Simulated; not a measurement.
# The graphene monolayer between two gates

Wanted: Fermi level and gate voltage of the graphene monolayer as it is charged.

Main program and level: unnamed code; plane-wave DFT, LDA, built-in PAW.

## (1) Set-up

The cell holds 2 atoms: 2 C. Its edges and angles: a = 2.467 Å, b = 2.467 Å, c = 18.000 Å, α = 90.0°, β = 90.0°, γ = 120.0°. Vacuum lies along c.

## (2) Relaxation

The starting cell is a guess, so the in-plane lattice and the atoms are relaxed first, with the slab cut off from its images along the normal. The program lengthens the vector along the normal by itself, so c and the volume that it reports differ from the typed ones.

Input file input.yaml:

```yaml
crystal:
  lattice:
    - [2.467, 0.0, 0.0]
    - [-1.2335, 2.1364846711, 0.0]
    - [0.0, 0.0, 18.0]
  atoms:
    - { symbol: C, position: [0.6666666667, 0.3333333333, 0.5] }
    - { symbol: C, position: [0.3333333333, 0.6666666667, 0.5] }
  periodic: [true, true, false]
kpoints:
  mp_grid: { grid: [18, 18, 1] }
hamiltonian:
  xc: lda
scf:
  occupations: { method: fermi_dirac, width: 0.05 }
  convergence: { dr2_threshold: 1.0e-09 }
relax:
  f_tol: 0.004
  max_steps: 90
  cell: {}
output:
  write_potential: true
  write_density: true
  volumetric_format: npy
```

Started as:

```console
$ dft run input.yaml --threads 4 --pin off --max-ram 6144MiB --backend cpu --events-out ev --progress --plain --runs-dir out
```

Numbers of over 12 decimals in the logs are rounded to 6 here.

Log:

```text
Warning: crystal.periodic: the lattice vector that does not repeat stood 0.000° off the slab's normal, 18.000 Å along it as the deck builds it. The run solves the slab on a vector along the normal, 23.800 Å long, with every atom where it was (on the deck's vector they left 18.00 Å outside them, and the widest stretch free of ions among them is 0.00 Å). A fractional position that the run reports is one of the run's ce [...]
Warning: relax.cell: scf.convergence.dr2_threshold = 1e-9 eV is looser than the 2e-10 eV advised for a relaxation that steers and ends on the stress (1e-10 eV for each atom of the cell: 2). What an SCF threshold leaves in a stress goes as its square root, and in the free energy as the threshold itself, and one threshold admits the most on a small cell: [figures from the program's tests cut] Set scf.convergence.dr2_threshold to 2e-10 eV or tighter. The threshold is an SCF's pass mark: one that does not reach it within its budget of iterations ends unconverged, or closes short of it on a stop that the run arms, and scf.convergence.dr2_threshold's page says what that costs each kind of run
crystal.periodic: the lattice vector that does not repeat stood 0.000° off the slab's normal, 18.000 Å along it as the deck builds it. The run solves the slab on a vector along the normal, 23.800 Å long, with every atom where it was (on the deck's vector they left 18.00 Å outside them, and the widest stretch free of ions among them is 0.00 Å). A fractional position that the run reports is one of the run's cell, which [...]
Engine: dft, aarch64-unknown-linux-gnu
Pseudopotentials: kind: paw
Pseudopotential: C, paw, valence charge 4, recommended cutoff 420 eV (normal), C.paw
Functional definition: SPW92
  exchange = slater_x
  correlation = pw_c
Crystal: 2 atoms, lattice volume = 125.443 Å³
Basis set: ecut = 420 eV, 2353 PW (Γ)
Bands: 8, of which v1, the nominal top of the filled ones, is band 4 counted from 1 (3 counted from 0)
Symmetry: 24 space group operations
Space group: P6/mmm (ITA 191), of the structure as read, at distance tolerance 5.0e-5 Å
k-points: 37 of 324
Non-local potential: C, projectors of the file, l = 0: 2, l = 1: 2, l = 2: 1
PAW form: soft (Blöchl's): semilocal exchange-correlation on the pseudo side does not see the compensation charge
PAW frozen core: C, regenerated for the run's functional, and the local potential with it (the file was generated under x = pbe(κ = 0.804, μ = 0.219515), c = pbe(β = 0.066725))
PAW one-centre angular grid: C, 110 points (default); XC on 64 Gauss nodes
Initial density: superposition of atomic densities (neutral atoms: chi_scale 0, normalization atom), corrected by the library's trained network
Initial wavefunctions: pseudopotential atomic-orbital guess
Functional: x = slater, c = lda
SCF iter   1: F=—  HF=-485.905431 eV  |F-HF|=—  |Δ(HF+E_count)|=         —  Δρ=2.66e-3  dr2=3.51e-3  ethr=1.77e-3  ⟨swp⟩=8.3  Hψ=2946  notcnv=0
preconditioner: auto → LDOS  [metal: Δε(μ)=0.000 eV  Ē_g=16.224 eV  σ=0.050 eV  W_gap=0.00  n_scr=12 (ndim 8)  ℏωp=9.4 eV  f_vac=0.813  D(μ)=0.12/eV (n_scr^D=2)  β→1.0]
SCF iter   2: F=—  HF=-485.906083 eV  |F-HF|=—  |Δ(HF+E_count)|=   6.52e-4  Δρ=4.26e-4  dr2=2.50e-4  ethr=4.38e-5  ⟨swp⟩=4.2  Hψ=1098  notcnv=0
SCF iter   3: F=—  HF=-485.905969 eV  |F-HF|=—  |Δ(HF+E_count)|=   1.14e-4  Δρ=7.94e-5  dr2=6.34e-6  ethr=3.13e-6  ⟨swp⟩=2.9  Hψ=651  notcnv=0
SCF iter   4: F=—  HF=-485.905970 eV  |F-HF|=—  |Δ(HF+E_count)|=   8.37e-7  Δρ=6.85e-6  dr2=1.86e-8  ethr=7.93e-8  ⟨swp⟩=3.0  Hψ=644  notcnv=0
SCF iter   5: F=—  HF=-485.905972 eV  |F-HF|=—  |Δ(HF+E_count)|=   2.67e-6  Δρ=5.56e-7  dr2=5.95e-10  ethr=2.32e-10  ⟨swp⟩=3.4  Hψ=541  notcnv=0
SCF iter   6: F=-485.905972 eV  HF=-485.905972 eV  |F-HF|=5.00e-12  |Δ(HF+E_count)|=  7.96e-10  Δρ=9.01e-8  dr2=1.00e-11  ethr=7.44e-12  ⟨swp⟩=7.5  Hψ=1825  notcnv=0
SCF 1 converged in 6 iterations: F = -485.905972 eV  dr2 = 1.00e-11
  greatest PAW one-centre occupation: 0.664 electrons in one spin orbital (limit 2), on the C atom at site 1 (counted from 0), in its partial waves of l = 0
relax step   1: F+E_penalty+E_count = -485.90597240 eV  Δ(F+E_penalty+E_count) = +0.000e0 eV  max|allowed force component| = 6.661e-16 eV/Å  Δτ_max = 0.0000 Å  P = -3.796 N/m  Ω = 125.443 Å³  fix = [c, alpha, beta]  reactions: c -0.000 N/m  (6 SCF iters, accepted)
Crystal: 2 atoms, lattice volume = 124.025 Å³
Basis set: ecut = 420 eV, 2341 PW (Γ)
Initial density: handed on by an earlier stage of this run
Initial wavefunctions: those handed on with the density
iter 1 solved again at ethr=3.65e-5 eV; its pass at ethr=3.10e-3 eV (dr2=2.92e-3 eV) is discarded
SCF iter   1: F=—  HF=-485.917918 eV  |F-HF|=—  |Δ(HF+E_count)|=         —  Δρ=1.47e-3  dr2=2.94e-3  ethr=3.65e-5  ⟨swp⟩=2.5  Hψ=2382  notcnv=0
preconditioner: auto → LDOS  [metal: Δε(μ)=0.000 eV  Ē_g=16.427 eV  σ=0.050 eV  W_gap=0.00  n_scr=12 (ndim 8)  ℏωp=9.4 eV  f_vac=0.820  D(μ)=0.12/eV (n_scr^D=2)  β→1.0]
SCF iter   2: F=—  HF=-485.916756 eV  |F-HF|=—  |Δ(HF+E_count)|=   1.16e-3  Δρ=6.15e-4  dr2=4.87e-4  ethr=3.65e-5  ⟨swp⟩=2.7  Hψ=673  notcnv=0
SCF iter   3: F=—  HF=-485.916553 eV  |F-HF|=—  |Δ(HF+E_count)|=   2.02e-4  Δρ=2.10e-5  dr2=4.02e-7  ethr=6.09e-6  ⟨swp⟩=3.0  Hψ=671  notcnv=0
SCF iter   4: F=—  HF=-485.916555 eV  |F-HF|=—  |Δ(HF+E_count)|=   1.53e-6  Δρ=3.29e-6  dr2=2.35e-8  ethr=5.03e-9  ⟨swp⟩=3.5  Hψ=598  notcnv=0
SCF iter   5: F=—  HF=-485.916555 eV  |F-HF|=—  |Δ(HF+E_count)|=   4.25e-9  Δρ=9.04e-7  dr2=1.50e-9  ethr=2.94e-10  ⟨swp⟩=3.0  Hψ=492  notcnv=0
SCF iter   6: F=-485.916555 eV  HF=-485.916555 eV  |F-HF|=2.13e-11  |Δ(HF+E_count)|=  5.12e-10  Δρ=1.30e-7  dr2=3.82e-11  ethr=1.25e-11  ⟨swp⟩=9.9  Hψ=1647  notcnv=0
SCF 2 converged in 6 iterations: F = -485.916555 eV  dr2 = 3.82e-11
  greatest PAW one-centre occupation: 0.668 electrons in one spin orbital (limit 2), on the C atom at site 1 (counted from 0), in its partial waves of l = 0
relax step   2: F+E_penalty+E_count = -485.91655494 eV  Δ(F+E_penalty+E_count) = -1.058e-2 eV  max|allowed force component| = 4.071e-16 eV/Å  Δτ_max = 0.0000 Å  P = -1.425 N/m  Ω = 124.025 Å³  energy of the carried Pulay correction = +8.300e-4 eV  fix = [c, alpha, beta]  reactions: c -0.000 N/m  (6 SCF iters, accepted)
Crystal: 2 atoms, lattice volume = 123.184 Å³
iter 1 solved again at ethr=1.35e-5 eV; its pass at ethr=3.10e-3 eV (dr2=1.08e-3 eV) is discarded
SCF iter   1: F=—  HF=-485.919080 eV  |F-HF|=—  |Δ(HF+E_count)|=         —  Δρ=8.92e-4  dr2=1.08e-3  ethr=1.35e-5  ⟨swp⟩=2.5  Hψ=2281  notcnv=0
preconditioner: auto → LDOS  [metal: Δε(μ)=0.000 eV  Ē_g=16.445 eV  σ=0.050 eV  W_gap=0.00  n_scr=12 (ndim 8)  ℏωp=9.5 eV  f_vac=0.821  D(μ)=0.12/eV (n_scr^D=2)  β→1.0]
SCF iter   2: F=—  HF=-485.918648 eV  |F-HF|=—  |Δ(HF+E_count)|=   4.31e-4  Δρ=3.73e-4  dr2=1.78e-4  ethr=1.35e-5  ⟨swp⟩=2.7  Hψ=638  notcnv=0
SCF iter   3: F=—  HF=-485.918578 eV  |F-HF|=—  |Δ(HF+E_count)|=   7.03e-5  Δρ=1.21e-5  dr2=1.38e-7  ethr=2.23e-6  ⟨swp⟩=2.8  Hψ=663  notcnv=0
SCF iter   4: F=—  HF=-485.918579 eV  |F-HF|=—  |Δ(HF+E_count)|=   1.06e-6  Δρ=1.92e-6  dr2=9.41e-9  ethr=1.72e-9  ⟨swp⟩=3.6  Hψ=584  notcnv=0
SCF iter   5: F=-485.918579 eV  HF=-485.918579 eV  |F-HF|=5.59e-10  |Δ(HF+E_count)|=   1.59e-9  Δρ=6.20e-7  dr2=9.18e-10  ethr=1.25e-11  ⟨swp⟩=10.3  Hψ=1715  notcnv=0
SCF 3 converged in 5 iterations: F = -485.918579 eV  dr2 = 9.18e-10
  greatest PAW one-centre occupation: 0.671 electrons in one spin orbital (limit 2), on the C atom at site 1 (counted from 0), in its partial waves of l = 0
relax step   3: F+E_penalty+E_count = -485.91857921 eV  Δ(F+E_penalty+E_count) = -2.024e-3 eV  max|allowed force component| = 7.302e-16 eV/Å  Δτ_max = 0.0000 Å  P = +0.049 N/m  Ω = 123.184 Å³  energy of the carried Pulay correction = +1.327e-3 eV  fix = [c, alpha, beta]  reactions: c +0.000 N/m  (5 SCF iters, accepted)
Initial wavefunctions: pseudopotential atomic-orbital guess (no wavefunctions were taken with the density)
iter 1 solved again at ethr=3.54e-7 eV; its pass at ethr=3.10e-3 eV (dr2=2.83e-5 eV) is discarded
SCF iter   1: F=—  HF=-485.917365 eV  |F-HF|=—  |Δ(HF+E_count)|=         —  Δρ=4.49e-5  dr2=3.38e-7  ethr=3.54e-7  ⟨swp⟩=4.9  Hψ=4179  notcnv=0
preconditioner: auto → LDOS  [metal: Δε(μ)=0.000 eV  Ē_g=16.389 eV  σ=0.050 eV  W_gap=0.00  n_scr=12 (ndim 8)  ℏωp=9.5 eV  f_vac=0.822  D(μ)=0.12/eV (n_scr^D=2)  β→1.0]
SCF iter   2: F=—  HF=-485.917366 eV  |F-HF|=—  |Δ(HF+E_count)|=   2.07e-7  Δρ=3.66e-6  dr2=1.22e-8  ethr=4.22e-9  ⟨swp⟩=2.8  Hψ=496  notcnv=0
SCF iter   3: F=-485.917366 eV  HF=-485.917366 eV  |F-HF|=1.84e-10  |Δ(HF+E_count)|=   4.40e-9  Δρ=8.31e-7  dr2=8.50e-10  ethr=1.25e-11  ⟨swp⟩=15.7  Hψ=2692  notcnv=0
SCF 4 converged in 3 iterations: F = -485.917366 eV  dr2 = 8.50e-10
relax step   4: F+E_penalty+E_count = -485.91736552 eV  Δ(F+E_penalty+E_count) = +1.214e-3 eV  max|allowed force component| = 7.302e-16 eV/Å  Δτ_max = 0.0000 Å  P = +0.007 N/m  Ω = 123.184 Å³  fix = [c, alpha, beta]  reactions: c +0.000 N/m  stress off target by 7.16e-3 N/m on what of the cell is left free  SCF on the basis re-selected at this cell (its energy is not comparable with the rows above)  (3 SCF iters)
basis re-selected at this cell: Δ(F+E_penalty+E_count) = +1.214e-3 eV, ΔP = -0.042 N/m vs the last step (what re-selecting the basis moved, of the pressure what is left beyond the Pulay correction that the steps carried, after the strain that the cell walked since its last selection, with what the two solves' SCF thresholds leave and, on support functions, any second-order correction that the steps lacked; it is no m [...]
WARN: The output density's exchange-correlation potential varies sharply where the density is thin. Do not read a vacuum level from v_tot or v_xc, or from such a field of the output density. On a cell that repeats whose density bears no net charge and no dipole along the vacuum's axis use v_es (v_loc + v_h of the components); under efield.dipole_correction with no amplitude use v_es + v_field, which holds any externa [...]
SCF converged after 3 iterations
Free energy (F): -485.917366 eV
Harris-Foulkes:  -485.917366 eV  (|F-HF|=1.84e-10)
Internal energy: -485.916510 eV  (E = F + TS)
E sigma→0 (E₀):  -485.916938 eV
Entropy (-TS):   -0.000856 eV (-0.428 meV/atom)
Fermi energy:    -4.479552 eV
--- Per-component energies (eV) ---
  E_band       = -109.133000
  E_kinetic    = 183.051479
  E_local      = -6250.492907  (includes V_loc(G=0)·N_el)
  E_nonlocal   = 57.151648
  E_hartree    = 3017.529117
  E_xc         = -95.216744
  E_vxc        = -118.386042  (∫ρ·V_xc dr)
  E_paw        = -183.936139  (= ΣΔE_a)
  E_vpaw       = -15.516497  (= ΣTr[D̂ρ^β])
  E_aug_tail   = 0.000020  (compensation charges beyond the density's cutoff)
  E_ewald      = 2785.871350
  E_core_change = 0.125665  (= ΣΔE_core)
  E_smearing   = -0.000856  (= −TS)
  E_closure    = 0.000000  (closes the sum)
  Σ components = -485.917366   (vs F -485.917366, Δ=0.00e0)
--- Forces (eV/Å), atoms counted from 1 ---
  atom   1  C      0.00000000     0.00000000    -0.00000000
  atom   2  C      0.00000000    -0.00000000     0.00000000
  max |Σ_I F_I| component: 1.48e-16 eV/Å
--- 2D stress c σ (N/m, compression-positive) ---
        0.007159      -0.000000       0.000000
       -0.000000       0.007159       0.000000
        0.000000       0.000000       0.000000
  P = ½ c Tr σ = 0.0072 N/m
--- Band table (eV; the first three rows and the last of 37) ---
  k-point 0: bands = ["-23.9867", "-12.2973", "-7.5021", "-7.5021", "-1.1434", "-0.2144", "0.4113", "0.6811"]
  k-point 1: bands = ["-23.9131", "-12.2079", "-7.7952", "-7.6628", "-1.0435", "-0.1124", "0.5143", "0.7835"]
  k-point 2: bands = ["-23.6929", "-11.9411", "-8.6037", "-8.0897", "-0.7438", "0.1931", "0.8234", "1.0908"]
  k-point 36: bands = ["-16.9452", "-16.9452", "-15.2660", "-4.4796", "-4.4796", "5.9441", "8.5594", "8.5594"]
  the weakly bound empty levels are not read free of the cell's end (no_gap_told)
--- Relaxed structure (3 steps of the walk, 3 accepted, 1 SCFs on fresh bases) ---
  F+E_penalty+E_count = -485.91736552 eV   max|allowed force component| = 7.302e-16 eV/Å   (the final SCF, on the basis selected at the relaxed cell)
  cell:  # Å, volume = 123.1836 Å³
    - [2.444684, 0.0, 0]
    - [-1.222342, 2.117158, 0]
    - [0, 0, 23.8]
  atoms:
    - { symbol: C, position: [0.666667, 0.333333, 0.378151] }
    - { symbol: C, position: [0.333333, 0.666667, 0.378151] }
```

It took 2.4 s on 4 threads of Arm Neoverse V2, shared host; peak memory 0.36 GiB; 8.4 s of CPU time.

Step by step:

```tsv
step	energy less that of the first step (eV)	largest force component (eV/Å)	volume (Å³)
1	0.0000	0.0000	125.44
2	-0.0106	0.0000	124.02
3	-0.0126	0.0000	123.18
4*	-0.0114	0.0000	123.18
```

Relaxation steps marked * repeat the geometry before them on a plane-wave basis chosen anew for their cell, so energy and pressure can jump there.

Forces are held to the 24 operations that the run works with; a distortion that breaks them can't arise in this run.

```tsv
cell as run	before	after	change
a (Å)	2.467	2.445	-0.9 %
b (Å)	2.467	2.445	-0.9 %
```

The relaxed structure:

```
C
1.0
     2.44468    0.00000    0.00000
    -1.22234    2.11716    0.00000
     0.00000    0.00000   23.80000
C
2
Direct
  0.66667 0.33333 0.37815
  0.33333 0.66667 0.37815
```

This step gave:

```
energy at zero smearing : -485.9169 eV
```

The lattice constant a goes from 2.467 to 2.445 Å.

[end of part 1 of 3]

[Logs are printed without paths, hosts, clocks, repeated set-up lines and the standing remarks that a program may print on its own settings, such as how far it seeks lower states.]

[Hosts, paths, dates, database ids (printed as entryN), source tags and the programs' standing remarks are cut or masked in the printed files.]

[Maps of the electrostatic potential energy from the program leave out the sawtooth potential of an applied field or a dipole correction, so their vacuum need not be flat; planar profiles and work functions include it.]
